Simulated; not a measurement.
# 1T-BiSI monolayer in a perpendicular field, part 2 of 2

Wanted: the out-of-plane response of the 1T-BiSI monolayer. A positive field points along +c.

Plane-wave DFT, PBE-D3(BJ), built-in PAW (set soft_1); PAW set soft_1.

So far. Step 2 (Relaxing the slab): The lattice constant a goes from 4.237 to 4.131 Å.

## 3. Atoms held, field 0

A sawtooth potential applies the field, turning back in the middle of the vacuum. With the dipole correction the typed value is the field outside the slab. The induced dipole is small, so the SCF threshold is tight.

The cell differs from the one that the last finished run ended in (c 36.971 → 21.548 Å).

Contents of input.yaml:

```yaml
crystal:
  lattice:
    - [4.1307029358, 0.0, 0.0]
    - [-2.0653514679, 3.5772936779, 0.0]
    - [0.0, 0.0, 21.5480399537]
  atoms:
    - { symbol: I, position: [0.6666666667, 0.3333333333, 0.4176713993] }
    - { symbol: Bi, position: [0.0, 0.0, 0.5192893988] }
    - { symbol: S, position: [0.3333333333, 0.6666666667, 0.5823286007] }
kpoints:
  mp_grid: { grid: [12, 12, 1] }
  band_path:
    path: [[0, 0, 0], [0.5, 0, 0], [0.33333333, 0.33333333, 0], [0, 0, 0]]
    npoints: 16
hamiltonian:
  xc: pbe
  dispersion: d3bj
  pseudopotentials: { kind: paw, paw: { folder: soft_1 } }
scf:
  occupations: { method: fermi_dirac, width: 0.02585 }
  convergence: { dr2_threshold: 1.0e-10 }
efield:
  axis: 3
  dipole_correction: true
  ramp_position: 0.97
  ramp_width: 0.06
  amplitude: 0
output:
  dos: { projected: true, e_range: [-6, 5] }
  write_potential: true
  write_density: true
  volumetric_format: npy
  elf: true
```

Started as:

```
$ dft run input.yaml --threads 2 --pin off --max-ram 3072MiB --backend cpu --events-out ev --progress --plain --runs-dir out
```

Numbers of over 12 decimals in the logs are rounded to 6 here.

The log of the run:

```text
[...]
Crystal: 3 atoms, lattice volume = 318.410 Å³
Basis set: ecut = 420 eV, 6145 PW (Γ)
Bands: 23, of which v1, the nominal top of the filled ones, is band 19 counted from 1 (18 counted from 0)
Symmetry: 6 space group operations
[...]
k-points: 19 of 144 (time reversal used)
[...]
SCF iter   1: F=—  HF=-20816.929269 eV  |F-HF|=—  |Δ(HF+E_count)|=         —  Δρ=1.82e-2  dr2=2.96e0  ethr=3.10e-3  p=0.000 e·Å  D=1.68e-8 V/Å  ΔV_dip=-0.00 eV  dr2_dipole=5.74e-2  V_vac-E_F(+/−)=5.22/5.22 eV  ⟨swp⟩=10.8  Hψ=2822  notcnv=0
efield: sawtooth ramp at fractional position 0.9700 (set: `efield.ramp_position`, or a place that a band, a saddle search or an elastic batch's reference lends), width 0.0600; the density the first Hamiltonian is built on has a dipole p = 0.000 e·Å; the dipole correction subtracts the counter field D = 1.68e-8 V/Å, which shifts the + side's vacuum level by -0.00 eV against the − side's; the planar-averaged density in the ramp window peaks in size at 4.3e-6 e/Å³
[...]
SCF iter   2: F=—  HF=-20816.486490 eV  |F-HF|=—  |Δ(HF+E_count)|=   4.43e-1  Δρ=1.07e-2  dr2=1.86e0  ethr=3.10e-3  p=-0.122 e·Å  D=-6.91e-2 V/Å  ΔV_dip=1.49 eV  dr2_dipole=3.62e-1  V_vac-E_F(+/−)=6.18/4.69 eV  ⟨swp⟩=4.0  Hψ=938  notcnv=0
[...]
SCF iter  12: F=-20816.259375 eV  HF=-20816.259375 eV  |F-HF|=1.82e-11  |Δ(HF+E_count)|=  6.91e-11  Δρ=8.27e-8  dr2=5.22e-11  ethr=1.00e-12  p=-0.036 e·Å  D=-2.07e-2 V/Å  ΔV_dip=0.45 eV  dr2_dipole=5.04e-13  V_vac-E_F(+/−)=5.47/5.02 eV  ⟨swp⟩=5.7  Hψ=1459  notcnv=0
SCF 1 converged in 12 iterations: F = -20816.259375 eV  dr2 = 5.22e-11
[...]
NSCF: frozen V_eff on 49 k-points
efield: sawtooth ramp at fractional position 0.9700 (kept from the solve that this one continues, or follows in the run), width 0.0600; the density the first Hamiltonian is built on has a dipole p = -0.036 e·Å; the dipole correction subtracts the counter field D = -2.07e-2 V/Å, which shifts the + side's vacuum level by +0.45 eV against the − side's; the planar-averaged density in the ramp window peaks in size at 4.3e-6 e/Å³
WARN: The output density's exchange-correlation potential varies sharply where the density is thin. Do not read a vacuum level from v_tot or v_xc, or from such a field of the output density. On a cell that repeats whose density bears no net charge and no dipole along the vacuum's axis use v_es (v_loc + v_h of the components); under efield.dipole_correction with no amplitude use v_es + v_field, which holds any externa [...]
SCF converged after 12 iterations
Free energy (F): -20816.259375 eV
[...]
Internal energy: -20816.259375 eV  (E = F + TS)
E sigma→0 (E₀):  -20816.259375 eV
Fermi energy:    -1.407506 eV
Dipole field:    D = -0.020734 V/Å  (p = -0.036485 e·Å, saw-weighted, corrected)
Work function:   Φ+ = 5.4705 eV   Φ− = 5.0237 eV
Levels:          The Fermi level and band energies are counted from a zero that moves with the ramp; work functions are not
[...]
--- Band table (eV; the first three rows and the last of 19) ---
  k-point 0: bands = [... 15 lower, -3.8051, -2.9413, -2.6789, -2.6789, -0.4307, 0.4470, 0.4470, 3.0999]
  k-point 1: bands = [... 15 lower, -3.7894, -3.0319, -2.7024, -2.6713, -0.2508, 0.4633, 0.5578, 3.2144]
  k-point 2: bands = [... 15 lower, -3.8954, -3.5157, -2.7767, -2.4786, -0.1578, 0.8233, 0.8256, 3.4445]
  k-point 18: bands = [... 15 lower, -5.3691, -3.6294, -3.6148, -2.8148, 1.1560, 1.2248, 1.6048, 5.1958]
```

The job ended after 17 s (2 threads of Arm Neoverse V1, shared host; peak memory 0.57 GiB; 33 s of CPU time).

This step gave:

```yaml
dipole_along_the_normal: -0.03648 e·Å
gap_along_the_path: 2.001 eV
smallest_direct_gap_along_the_path: 2.248 eV
step_between_the_vacuum_levels: 0.4468 eV
ionisation_energy_upper_face: 6.494 eV
electron_affinity_upper_face: 4.494 eV
ionisation_energy_lower_face: 6.048 eV
gap_the_smaller_of_path_and_mesh: 2.001 eV
```

Running mean over a fixed 2.7 Å (it still follows the layers) of the planar mean; the ramp of the sawtooth is left out. Table of electron's electrostatic potential energy less the Fermi level by z:

```csv
z (Å),electron's electrostatic potential energy less the Fermi level (eV)
2.87,5.02
3.30,5.02
3.73,5.02
4.17,5.02
4.60,5.02
5.03,5.02
5.46,5.01
5.89,4.99
6.32,4.90
6.75,4.55
7.18,3.44
7.61,1.91
8.04,0.324
8.48,-1.03
8.91,-1.88
9.34,-3.09
9.77,-4.44
10.20,-5.28
10.63,-5.67
10.92,-5.77
11.35,-6.13
11.78,-6.26
12.21,-4.92
12.64,-2.67
13.07,-0.408
13.50,1.51
13.93,3.19
14.37,4.55
14.80,5.22
15.23,5.40
15.66,5.45
16.09,5.47
16.52,5.47
16.95,5.47
17.38,5.47
17.81,5.47
18.24,5.47
18.68,5.47
```

The density of states has structure finer than the step of the table below, so its rows give means over 0.2 eV, whole bins alone (the curve runs from -6 to 2.96 eV). Peaks (eV: height): -4.76: 6.79, -2.28: 8.67, -2.17: 9.82, -1.37: 9.87, -1.07: 9.78, 2.63: 27.5, 2.93: 25.7.

Table of density of states by energy, zero at the Fermi level of the run, which the smearing sets inside the gap; means over each step:

energy (eV), density of states (states/eV a cell) and a bar:
```
     -5.2        0.0 
     -5.0        0.0 
     -4.8        3.4 #############
     -4.6        2.0 ########
     -4.4        1.4 #####
     -4.2        3.3 #############
     -4.0        2.1 ########
     -3.8        2.2 ########
     -3.6        2.6 ##########
     -3.4        4.2 ################
     -3.2        2.7 ##########
     -3.0        2.0 ########
     -2.8        1.4 ######
     -2.6        1.3 #####
     -2.4        5.0 ###################
     -2.2        6.5 #########################
     -2.0        3.3 ############
     -1.8        3.4 #############
     -1.6        3.8 ###############
     -1.4        5.0 ###################
     -1.2        3.7 ##############
     -1.0        1.5 ######
     -0.8        0.0 
     -0.6        0.0 
     -0.4        0.0 
     -0.2        0.0 
      0.0        0.0 
      0.2        0.0 
      0.4        0.0 
      0.6        0.0 
      0.8        0.0 
      1.0        0.1 
      1.2        0.9 ###
      1.4        1.6 ######
      1.6        2.7 ##########
      1.8        1.8 #######
      2.0        2.2 ########
      2.2        2.5 #########
      2.4        2.8 ###########
      2.6        7.8 ##############################
      2.8        5.7 ######################
```

Projected DOS per atom over height of the atomic layer and energy from the Fermi level. Layers: I Bi S from below.

Values in states/eV, 22 rows by 3 columns, each cell a mean:
```
0.73 3.36 1.77
0.38 1.91 0.81
0.27 1.35 0.43
0.35 1.33 0.38
0.12 0.46 0.07
0.00 0.00 0.00
0.00 0.00 0.00
0.00 0.00 0.00
0.00 0.00 0.00
0.12 0.05 0.27
2.00 0.42 1.94
2.24 0.15 1.15
2.89 0.18 1.89
1.34 0.27 1.09
0.66 0.40 0.72
1.20 0.93 1.29
0.69 0.75 0.85
0.78 0.92 0.85
0.56 0.84 0.71
0.25 0.36 0.28
0.00 0.00 0.00
0.00 0.00 0.00
```
Columns: height of the atomic layer (Å) from 9 to 12.5 (not evenly spaced); rows upwards: energy from the Fermi level (eV) from -5.96 to 2.95.

The electronic bands at the labelled points (eV, zero at the Fermi level of the run, which the smearing sets inside the gap):

| point | band 16 | band 17 | band 18 | band 19 | band 20 | band 21 | band 22 | band 23 |
| --- | --- | --- | --- | --- | --- | --- | --- | --- |
| Γ | -2.40 | -1.53 | -1.27 | -1.27 | 0.98 | 1.85 | 1.85 | 4.51 |
| halfway | -2.97 | -2.15 | -1.48 | -1.24 | 1.37 | 2.52 | 2.65 | 4.97 |
| M | -3.48 | -2.33 | -1.75 | -1.70 | 1.50 | 2.88 | 2.93 | 4.47 |
| halfway | -3.42 | -2.24 | -2.18 | -1.41 | 2.13 | 2.65 | 2.94 | 5.23 |
| K | -3.96 | -2.22 | -2.21 | -1.41 | 2.56 | 2.63 | 3.01 | 6.60 |
| halfway | -2.67 | -2.30 | -1.82 | -1.07 | 1.77 | 2.37 | 2.70 | 5.32 |
| Γ | -2.40 | -1.53 | -1.27 | -1.27 | 0.98 | 1.85 | 1.85 | 4.51 |

The electronic bands as a text plot (rows in eV, shown from -4.9 to 4.5 only):

```
    4.3 |                    +
    3.9 |
    3.5 |
    3.1 |                ++++++++++++++++++++
    2.7 |          ++++++++++++++++++++++++++++++++++++++
    2.3 |      ++++                ++++     +++++  +++++++++
    1.9 |++++++                  ++              +++++   ++++++++
    1.5 |          ++++++++++++++                     ++++
    1.1 |++++++++++                                       +++++++
    0.8 |
    0.4 |
    0.0 |
   -0.4 |
   -0.8 |
   -1.2 |************               ***     *********************
   -1.6 |****   ********************   *****          ***********
   -2.0 |    ***********       ****   *   ************   ***
   -2.4 |*******        *****************************************
   -2.8 |*** ******                                ***    ***  **
   -3.1 |   *      *****                       ****    ***  ***
   -3.5 |    ***      *****************     ***       *  ***
   -3.9 |       ***            ****    *****       ******
   -4.3 |          ***             *****  **********
   -4.7 |             **************************
         Γ                   M           K                      Γ
```

Valence density in the ca plane at fractional y = 0.000, with atoms of Bi within 0.2 Å of it. It is the smooth field of the valence electrons, not physical close to the nuclei.

Ten steps, logarithmic in the rise over the least value, from '0' (0.0 e/Å³) to '9' (7.9 e/Å³), each cell a mean:
```
00000000000000000000113689974200000000000000
00000000000000000011113577753110000000000000
00000000000000000112222344432210000000000000
00000000000000001122222222222221000000000000
00000000000000001233322111222221000000000000
00000000000000001233322111122321000000000000
00000000000000001233322111222221000000000000
00000000000000000122222233332211000000000000
00000000000000000111112456642110000000000000
00000000000000000001113688863200000000000000
00000000000000000000114799974200000000000000
```
Columns run along c (16.0 Å, from fractional 0.10 to 0.84 of the cell), rows up along a (4.1 Å). Atoms in or near the plane, at fractional coordinates: Bi at (0.52, 0.00).

ELF in the ca plane at fractional y = 0.000, with atoms of Bi within 0.2 Å of it. It is the smooth field of the valence electrons, not physical close to the nuclei.

Ten even steps from '0' (0.00) to '9' (0.77), each cell a mean:
```
00000000000000002453224421000000000000000000
00000000000012222355445321000000000000000000
00000000001356653345543333210000000000000000
00000000014689987322234567642100000000000000
00000000125899998521136888863100000000000000
00000000135899999621136899864100000000000000
00000000024799998421235788753100000000000000
00000000012578875333433455421000000000000000
00000000000134432355554322100000000000000000
00000000000000112454235421000000000000000000
00000000000000002552324531000000000000000000
```
Columns run along c (16.0 Å, from fractional 0.18 to 0.92 of the cell), rows up along a (4.1 Å). Atoms in or near the plane, at fractional coordinates: Bi at (0.52, 0.00).

Electrostatic potential energy in the ca plane at fractional y = 0.000, with atoms of Bi within 0.2 Å of it. With pseudopotentials it is smooth inside the atoms' cores, unlike the true potential.

Ten even steps from '0' (-39 eV) to '9' (4 eV), each cell a mean:
```
99999999999999999999986100005899999999999999
99999999999999999999987400037899999999999999
99999999999999999999998754578999999999999999
99999999999999999988899888888999999999999999
99999999999999999988889999999999999999999999
99999999999999999987889999998899999999999999
99999999999999999988889988889999999999999999
99999999999999999999998876788999999999999999
99999999999999999999998621257899999999999999
99999999999999999999987200016899999999999999
99999999999999999999986000004899999999999999
```
Columns run along c (16.0 Å, from fractional 0.10 to 0.84 of the cell; values clipped at the 3rd and 97th percentile), rows up along a (4.1 Å). Atoms in or near the plane, at fractional coordinates: Bi at (0.52, 0.00).

The gap is 2.00 eV, with the valence edge 6.49 eV and the conduction edge 4.49 eV under the upper vacuum level. Spin-orbit coupling, left out in this run, matters for the bands of elements this heavy.

## 4. Single point, field 0.1 V/Å

Changes to input.yaml since step 3:

```diff
@@ -24,7 +24,6 @@
   dipole_correction: true
-  ramp_position: 0.97
-  ramp_width: 0.06
-  amplitude: 0
+  ramp_position: 0.942
+  ramp_width: 0.1002
+  amplitude: 0.1
 output:
-  dos: { projected: true, e_range: [-6, 5] }
   write_potential: true
@@ -32,2 +31 @@
   volumetric_format: npy
-  elf: true
```

The log of the run:

```text
[...]
Crystal: 3 atoms, lattice volume = 318.410 Å³
Basis set: ecut = 420 eV, 6145 PW (Γ)
Bands: 23, of which v1, the nominal top of the filled ones, is band 19 counted from 1 (18 counted from 0)
Symmetry: 6 space group operations
[...]
k-points: 19 of 144 (time reversal used)
[...]
--- Band table (eV; the first three rows and the last of 19) ---
  k-point 0: bands = [... 15 lower, -3.7908, -2.9166, -2.6813, -2.6813, -0.4274, 0.4568, 0.4568, 2.8791]
  k-point 1: bands = [... 15 lower, -3.7809, -3.0303, -2.7044, -2.6549, -0.2448, 0.4706, 0.5676, 2.9826]
  k-point 2: bands = [... 15 lower, -3.8953, -3.5093, -2.7779, -2.4656, -0.1487, 0.8286, 0.8354, 3.2204]
  k-point 18: bands = [... 15 lower, -5.3627, -3.6198, -3.6171, -2.8088, 1.1651, 1.2335, 1.6125, 5.2266]
[key lines of the parts left out:]
SCF converged after 12 iterations
Free energy (F): -20816.257973 eV
Fermi energy:    -1.399988 eV
Dipole field:    D = 0.004796 V/Å  (p = 0.008439 e·Å, saw-weighted, corrected)
```

The job ended after 18 s (2 threads; peak memory 0.52 GiB).

The dipole is 0.00844 e·Å, 0.0449 e·Å from its value without field, and the gap 1.992 eV.

## 5. Single point, field -0.1 V/Å

Changes to input.yaml since step 4:

```diff
@@ -26,3 +26,3 @@
   ramp_width: 0.1002
-  amplitude: 0.1
+  amplitude: -0.1
 output:
```

The log of the run:

```text
[...]
Crystal: 3 atoms, lattice volume = 318.410 Å³
Basis set: ecut = 420 eV, 6145 PW (Γ)
Bands: 23, of which v1, the nominal top of the filled ones, is band 19 counted from 1 (18 counted from 0)
Symmetry: 6 space group operations
[...]
k-points: 19 of 144 (time reversal used)
[...]
--- Band table (eV; the first three rows and the last of 19) ---
  k-point 0: bands = [... 15 lower, -3.8132, -2.9598, -2.6703, -2.6703, -0.4281, 0.4434, 0.4434, 3.2317]
  k-point 1: bands = [... 15 lower, -3.7916, -3.0276, -2.6943, -2.6810, -0.2507, 0.4621, 0.5542, 3.3695]
  k-point 2: bands = [... 15 lower, -3.8896, -3.5159, -2.7692, -2.4853, -0.1608, 0.8220, 0.8238, 3.5688]
  k-point 18: bands = [... 15 lower, -5.3694, -3.6326, -3.6063, -2.8144, 1.1529, 1.2223, 1.6033, 5.1692]
[key lines of the parts left out:]
SCF converged after 12 iterations
Free energy (F): -20816.265270 eV
Fermi energy:    -1.408808 eV
Dipole field:    D = -0.046263 V/Å  (p = -0.081406 e·Å, saw-weighted, corrected)
```

Elapsed: 18 s, on 2 threads; peak memory 0.52 GiB.

The dipole is -0.0814 e·Å, -0.0449 e·Å from its value without field, and the gap 2.009 eV.

## 6. Response, atoms held

This step: plane-wave DFT, PBE-D3(BJ), built-in PAW (set soft_1); response to a field along the normal, atoms held; PAW set soft_1.

The dipoles give the slope, and the difference of two potentials shows where the field is screened.

This step gave:

```
equivalent conductor thickness p/(ε₀AE) : 5.501 Å
distance between the outer atoms        : 3.548 Å
```

Dipole of the cell against applied field:

| applied field (V/Å) | dipole of the cell (e·Å) |
| --- | --- |
| -0.1000 | -0.0814 |
| 0.0000 | -0.0365 |
| 0.1000 | 0.00844 |

Local field over the applied field, running mean. From the potentials at -0.1 and 0.1 V/Å; running mean over 2.5 Å. Local field over applied field against z:

```csv
z (Å),local field over applied field
4.02,1.000
4.45,0.999
4.74,0.998
5.17,0.994
5.46,0.988
5.89,0.970
6.18,0.946
6.61,0.881
6.90,0.813
7.33,0.680
7.61,0.580
8.04,0.425
8.33,0.325
8.76,0.195
9.19,0.108
9.48,0.0777
9.91,0.0598
10.20,0.0546
10.63,0.0488
10.92,0.0488
11.35,0.0598
11.64,0.0733
12.07,0.113
12.35,0.162
12.79,0.276
13.22,0.424
13.50,0.527
13.93,0.674
14.22,0.763
14.65,0.872
14.94,0.922
15.37,0.967
15.66,0.982
16.09,0.993
16.38,0.996
16.81,0.999
17.09,0.999
17.53,1.000
```

Electrons, planar mean, per unit field. The induced electron density by z:

```
z (Å)  induced electron density (e/Å³ per V/Å)
  4.5                                   5.1e-6
  5.0                                   1.7e-5
  5.5                                   5.7e-5
  6.0                                   1.8e-4
  6.5                                   5.0e-4
  7.0                                  0.00130
  7.5                                  0.00275
  8.0                                  0.00347
  8.5                                  0.00170
  9.0                                   7.1e-4
  9.5                                   1.2e-4
 10.0                                  -5.5e-4
 10.5                                  -2.7e-4
 11.0                                   4.6e-4
 11.5                                   6.7e-4
 12.0                                  -7.8e-4
 12.5                                 -0.00130
 13.0                                 -0.00222
 13.5                                 -0.00330
 14.0                                 -0.00211
 14.5                                  -9.1e-4
 15.0                                  -3.4e-4
 15.5                                  -1.2e-4
 16.0                                  -3.7e-5
 16.5                                  -1.1e-5
 17.0                                  -3.4e-6
 17.5                                  -9.7e-7
```

The smaller of the gaps on the path and on the k-mesh, counted as 0 under 0.03 eV. Gap against applied field:

```csv
applied field (V/Å),gap (eV)
-0.1000,2.01
0.0000,2.00
0.1000,1.99
```

By hand: between -0.1 and 0.1 V/Å the dipole changes by 0.08984 e·Å, a slope of 0.4492 e·Å²/V. A perfect conductor of thickness t has p = ε₀AEt, so t = 180.95 × 0.4492 / 14.777 = 5.50 Å (e/ε₀ = 180.95 V·Å, A in Å²).

The induced dipole is that of a conductor 5.50 Å thick.

## 7. Summary of results

```json
{"gap without field": "2.00 eV", "ionisation energy, upper face": "6.49 eV", "electron affinity, upper face": "4.49 eV", "step between the vacuum levels": "0.447 eV", "equivalent conductor thickness, atoms held": "5.50 Å"}
```

The induced dipole equals that of a perfect conductor 5.50 Å thick, while the outer atoms lie 3.55 Å apart; an out-of-plane ε follows only once a thickness t is chosen, by 1 − 1/ε = 5.50 Å / t. The two faces differ: the vacuum level above lies 0.45 eV higher than the one below. The gap stays within 0.01 eV of 2.00 eV over the fields run, up to 0.1 V/Å in size. Semilocal functionals give gaps that are too small, and excitons are not included. Spin-orbit coupling is left out, which matters for the bands of elements this heavy.

[Logs are printed without paths, hosts, clocks, repeated set-up lines and the standing remarks that a program may print on its own settings, such as how far it seeks lower states.]

[Hosts, paths, dates, database ids (printed as entryN), source tags and the programs' standing remarks are cut or masked in the printed files.]

[Maps of the electrostatic potential energy from the program leave out the sawtooth potential of an applied field or a dipole correction, so their vacuum need not be flat; planar profiles and work functions include it.]

[The density of states shown here was stored with 400 of the rows of the run's finer table, so its peaks can read low, often by over a quarter, or be missed, and its means over a window can be off by a tenth or more.]
